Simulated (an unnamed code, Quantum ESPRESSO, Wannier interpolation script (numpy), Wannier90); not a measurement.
# free-standing triangular Ru monolayer, spacing 2.74 A in the unnamed code and in Quantum ESPRESSO with Wannier90, part 2 of 2

The same cell of free-standing triangular Ru monolayer, spacing 2.74 A goes through two programs. Which numbers are robust?

unnamed code, and Quantum ESPRESSO with Wannier90; PBE, plane waves, spinors with spin–orbit coupling; Wannier interpolation.

So far. Step 4 (Sums over the zone): On the meshes from coarse to fine the spin Hall component z:xy at 100 K reads 0.600, 0.585 and 0.585 (hbar/e) e²/h. The last step changes it by under 1 %, so at the Fermi energy the sum has settled for this model. Step 5 (The state with spin–orbit coupling, Quantum ESPRESSO): The run ends ferromagnetic, in the typed pattern.

## 8. Wannier90

Level of this step: PBE plane-wave DFT on spinors with spin-orbit coupling, PseudoDojo norm-conserving fully relativistic potentials; Wannier functions (Wannier90).

The subspace is chosen for smoothness across the zone with the frozen states kept; with no localisation steps the functions are the projections of the trial orbitals on that subspace.

w.win

```
num_wann = 18
num_bands = 81
exclude_bands = 1-8
dis_win_max = 30.09
dis_froz_max = 2.14
dis_num_iter = 40
dis_conv_tol = 1e-7
dis_mix_ratio = 0.8
num_iter = 0
conv_tol = 1e-6
conv_window = 4
num_print_cycles = 50
guiding_centres = true
spinors = true
spn_formatted = true
write_u_matrices = true
begin projections
f=0.000000,0.000000,0.500000:s;p;d
end projections
begin unit_cell_cart
ang
 2.74000000 0.00000000 0.00000000
 -1.37000000 2.37291000 0.00000000
 0.00000000 0.00000000 14.00000000
end unit_cell_cart
begin atoms_frac
Ru 0.00000000 0.00000000 0.50000000
end atoms_frac
mp_grid = 6 6 1
begin kpoints
 0.0000000000 0.0000000000 0.0000000000
 0.0000000000 0.1666666667 0.0000000000
 0.0000000000 0.3333333333 0.0000000000
 ... (the rest of the uniform mesh)
end kpoints
```

Run with:

```bash
> OMP_NUM_THREADS=1 mpirun -n 2 wannier90.x w > wannier90.out
```

What it wrote:

```text
[excerpt: banners, tables of k-points and intermediate centres left out]
                                    SYSTEM
                                    ------
                              Lattice Vectors (Ang)
                    a_1     2.740000   0.000000   0.000000
                    a_2    -1.370000   2.372910   0.000000
                    a_3     0.000000   0.000000  14.000000
                   Unit Cell Volume:      91.02483  (Ang^3)
                        Reciprocal-Space Vectors (Ang^-1)
                    b_1     2.293133   1.323941  -0.000000
[...]
 All done: wannier90 exiting
```

Wannier90's subspace iteration was stopped at its cap, which is common practice; the check of the interpolation is the first test of the model.

Numbers from this step:

| Quantity | Value |
| --- | --- |
| gauge-invariant spread | 17.61 Å² |
| diagonal spread | 2.21e-4 Å² |
| off-diagonal spread | 11.71 Å² |
| total spread | 29.32 Å² |

Interpolated by postw90 (geninterp) along a path through the zone, the model misses the run's bands near the Fermi energy by 27 meV r.m.s. (152 meV at most).

## 9. Interpolation on dense meshes

The same sums are made on Wannier90's model.

A script takes Wannier90's subspace and gauge as they are, with no iterations of its own, and reads the exact spin matrices. Pairs of states closer than 0.02 eV are damped in the spin and orbital sums (the key broadening serves the optics alone). Meshes are rounded to multiples of the Wannier mesh, and the results are averaged over the point group, which imposes its zeros and equalities. The key l_leaves_out drops the listed p shells from the orbital operator. The cell holds 14.0 Å along the normal, vacuum included. Logs give S/cm of that cell; tables and results give the sheet's conductance, and components with a current or field along the normal have no meaning. The axis is that of the majority spin, which the programs print as a positive magnetization.

berry.in

```
seed = w
model = wannier90
reduce_mesh = true
fermi_energy = -0.85597
temperature = 100
threads = 2
electrons = 8
moments = 0.000 -0.000 1.653
meshes = 66 66 1  150 150 1  222 222 1
outer_window = -6.28 30.09
frozen_window = -6.28 2.14
l_leaves_out = 2  # p shells of the metals
broadening = 0.2
plane = -0.5 -0.5 -0.0  1 0 0  0 1 0
plane_points = 61
node_window = 0.2
node_mesh = 14
```

Run with:

```bash
> python berry.py berry.in
```

What it wrote:

```text
Wannier interpolation of Berry-phase quantities

 bands 81, functions 18, k-points 36 (6 6 1), neighbours 8
 states in the outer window: 61 to 80; frozen: 10 to 14
 subspace: Omega_I = 17.6134 A^2 [...]; least singular value of the projections 1.04e-01; [...]; share on the trial orbitals 0.9896
 total spread 29.3242 A^2
   n      centre (A)                     spread (A^2)
   1    0.0000    0.0000    7.0000     2.2904
   2    0.0000    0.0000    7.0000     2.3334
   3    0.0000    0.0000    7.0000     2.8320
   4    0.0000    0.0000    7.0000     2.4824
   5    0.0000    0.0000    7.0000     2.6351
   6    0.0000    0.0000    7.0000     2.7068
[...]
sums are averaged over 24 operations of the point group (12 with time reversal)
 Fermi level of the model for 8 electrons at 100 K: -0.8769 eV (-21 meV from the typed one)
 model ready after 1 s

 anomalous Hall conductivity at the Fermi level (S/cm)
   mesh            T = 0: yz          zx          xy    |  T: yz          zx          xy       seconds   points summed
   66   66    1          0.0         0.0         1.7  |         0.0         0.0        15.7       1.5      4356
  150  150    1          0.0         0.0        -0.9  |         0.0         0.0         5.1       0.9      2340
  222  222    1          0.0         0.0        -6.8  |         0.0         0.0         6.3       1.7      4788
 mesh 66 66 1: spin Hall z:xy x:yz y:zx     175.5      -6.8       9.6; orbital    1149.8    -309.9    -127.9; Nernst   0.000   0.000   1.993
 mesh 150 150 1: spin Hall z:xy x:yz y:zx     173.9      -6.8       9.4; orbital    1146.9    -309.8    -126.4; Nernst   0.000   0.000   1.753
 mesh 222 222 1: spin Hall z:xy x:yz y:zx     173.4      -6.6       9.5; orbital    1146.2    -309.7    -125.2; Nernst   0.000   0.000   1.774
 largest part removed by the averaging on the shifted mesh 66 66 1 (noise of model and mesh): ahc 0, shc 4, ohc 10

 at the Fermi level, T = 100 K: states below 8.000, density of states 2.570 /eV a cell
 anomalous Nernst conductivity yz zx xy (A/(m K)):     0.000     0.000     1.774
 plasma energies xx yy zz (eV):    5.223    5.223    0.000
 spin moment of the model (muB):    0.000    0.000    1.878
 orbital moment about the atoms (muB):   0.0000   0.0000   0.0618
 spin Hall conductivity ((hbar/e) S/cm); rows current, columns field
   x         0.0        0.0        0.0
             0.0        0.0       -6.6
             0.0       -9.5        0.0
   y         0.0        0.0        6.6
             0.0        0.0        0.0
             9.5        0.0        0.0
   z         0.0      173.4        0.0
          -173.4        0.0        0.0
             0.0        0.0        0.0
 orbital (atom-centred) Hall conductivity ((hbar/e) S/cm); rows current, columns field
   x         0.0        0.0        0.0
             0.0        0.0     -309.7
             0.0      125.2        0.0
   y         0.0        0.0      309.7
             0.0        0.0        0.0
          -125.2        0.0        0.0
   z         0.0     1146.2        0.0
         -1146.2        0.0        0.0
             0.0        0.0        0.0
[...]
curvature map on 61 x 61 points: largest |Omega| x y z (A^2)        0.0        0.0       81.8

 touching points of neighbouring bands within 0.2 eV: 13 found (0 s; the search isn't exhaustive)
    k (fractional)              lower band  E-EF (eV)  Chern number
  -0.1331   0.1519   0.0000       10       0.017 line or unresolved
   0.1514  -0.1338   0.0000       10       0.017 line or unresolved
   0.3646   0.4482   0.0000        8       0.081 line or unresolved
   0.4482   0.3646   0.0000        8       0.081 line or unresolved
  -0.1333   0.2981   0.0000        9       0.140 line or unresolved
   0.2981  -0.1332   0.0000        9       0.140 line or unresolved
  -0.4179  -0.2106   0.0000        8      -0.110 line or unresolved
  -0.2106  -0.4178   0.0000        8      -0.110 line or unresolved
   0.0713   0.0968   0.0000       10      -0.002 line or unresolved
  -0.0367  -0.1467   0.0000        9      -0.190 line or unresolved
  -0.1467  -0.0367   0.0000        9      -0.190 line or unresolved
  -0.1551   0.0264   0.0000       10       0.015 line or unresolved
   0.0269  -0.1553   0.0000       10       0.014 line or unresolved

 done after 7 s
```

Run time: 7.1 s. Hardware: 2 threads; peak memory 0.2 GiB; 11 s of CPU time.

Counting electrons on the dense mesh moves the Fermi energy by -21 meV from the typed one; the mesh and smearing of the self-consistent run and the miss of the model all enter. All sums of the script use the moved value.

The model follows the run's bands within 1.5 eV of the Fermi energy to 27 meV r.m.s. and 152 meV at worst, inside the 50 and 400 meV that were set as limits.

On the meshes from coarse to fine the Hall conductance at 100 K reads 0.057, 0.019 and 0.023 e²/h. The value is small, and the last step changes it by about 0.004.

On the meshes from coarse to fine the spin Hall component z:xy at 100 K reads 0.634, 0.628 and 0.627 (hbar/e) e²/h. The last step changes it by under 1 %, so at the Fermi energy the sum has settled for this model.

## 10. Side by side

Potentials: norm-conserving in the unnamed code, norm-conserving in Quantum ESPRESSO (the same PseudoDojo files). Cutoffs 910 and 966 eV, self-consistent meshes 9×9×1 and 9×9×1, smearing 0.05 and 0.05 eV.

```tsv
quantity	unnamed code	Quantum ESPRESSO
Hall conductivity, xy (e²/h)	0.059	0.023
Nernst conductivity, xy (nA/K)	2.101	2.484
spin Hall conductivity ((hbar/e) e²/h)	0.585	0.627
miss along the path near the Fermi energy, r.m.s. (eV)	0.02332	0.0266
```

The runs together. Anomalous Hall conductivity against shift of the Fermi energy, zero at the neutral filling:

```tsv
shift of the Fermi energy (eV)	unnamed code (e²/h)	Quantum ESPRESSO (e²/h)
-1.50	-0.302	-0.458
-1.40	0.269	-0.188
-1.35	0.721	0.476
-1.25	0.315	0.486
-1.20	-0.48	0.031
-1.10	-0.449	-0.408
-1.00	-1.56	-1.22
-0.95	-1.39	-1.24
-0.85	-1.00	0.061
-0.75	-1.65	-0.545
-0.70	-2.18	-0.87
-0.60	-2.52	-2.75
-0.55	-0.825	-1.44
-0.45	-0.918	-0.498
-0.35	-2.02	-2.06
-0.30	-1.48	-1.39
-0.20	-1.31	-1.32
-0.10	-0.532	-0.386
-0.05	0.538	0.803
0.00	0.059	0.023
0.05	-0.771	-0.811
0.10	-0.826	-0.855
0.20	-0.187	-0.213
0.30	-0.22	-0.246
0.35	-0.241	-0.267
0.45	-0.286	-0.336
0.55	-0.356	-0.444
0.60	-0.432	-0.488
0.70	-0.637	-0.72
0.75	-0.889	-0.973
0.85	-2.45	-2.14
0.95	-1.15	-1.35
1.00	-1.32	-0.832
1.10	-1.50	-1.64
1.20	-0.794	-0.629
1.25	-0.503	-0.438
1.35	-0.137	-0.103
1.40	0.103	0.102
1.50	0.681	0.697
```

## 11. Results

| Item | Value |
| --- | --- |
| Hall conductivity, xy, the unnamed code | 0.059 e²/h |
| Hall conductivity, xy, Quantum ESPRESSO | 0.023 e²/h |
| spin Hall conductivity, the unnamed code | 0.585 (hbar/e) e²/h |
| spin Hall conductivity, Quantum ESPRESSO | 0.627 (hbar/e) e²/h |

The Hall conductivities, 0.059 and 0.023, differ by 61 % of the larger, more than the last mesh step of either sum. The cause can lie in the models or in the self-consistent states themselves; these runs don't tell which. The spin Hall conductivities, 0.585 and 0.627, differ by 6.7 % of the larger. In doubt for the unnamed code: the Hall value (not converged in the mesh). A shift of the Fermi energy by ±0.1 eV moves the largest component of the unnamed-code model between -0.826 and 0.538 e²/h, so doping, disorder or another functional can change it much. The curve is so steep there that the model's miss of 23 meV alone stands for about 0.31 e²/h. Over the scan the two curves (xy) lie furthest apart at a shift of -0.70 eV (-2.18 against -0.87), which is 45 % of the larger curve's peak. Both models are summed by one script on like meshes, so this tests the states and the Wannier functions, not the sum. The spin operators differ too: projected for the unnamed code, exact for Quantum ESPRESSO. The self-consistent runs give net moments of 1.93 and 1.94 μB a cell. In the results only the spin Hall component with the spin along the moments is given; where spin–orbit splittings are small, it also hangs on the damping of close pairs (0.02 eV here). Only the intrinsic part is computed; wherever there are carriers, scattering adds side-jump and skew parts of either sign. The typed magnetic state was kept; it was not shown to be the lowest, and a real sample may order otherwise. The atoms were not relaxed.

[Logs and program files are shortened in this print: banners, set-up blocks, solver, clock and traceback lines can be left out without a mark of their own.]

[Logs are printed without paths, hosts, clocks, repeated set-up lines and the standing remarks that a program may print on its own settings, such as how far it seeks lower states.]

[Hosts, paths, dates, database ids (printed as entryN), source tags and the programs' standing remarks are cut or masked in the printed files.]

[Where a cell is said to come from a database of computed structures, the database is the Materials Project.]

[Lattice constants of own cells that a recipe calls measured were typed without a cited source.]

[This study's Quantum ESPRESSO runs used version 7.5.]
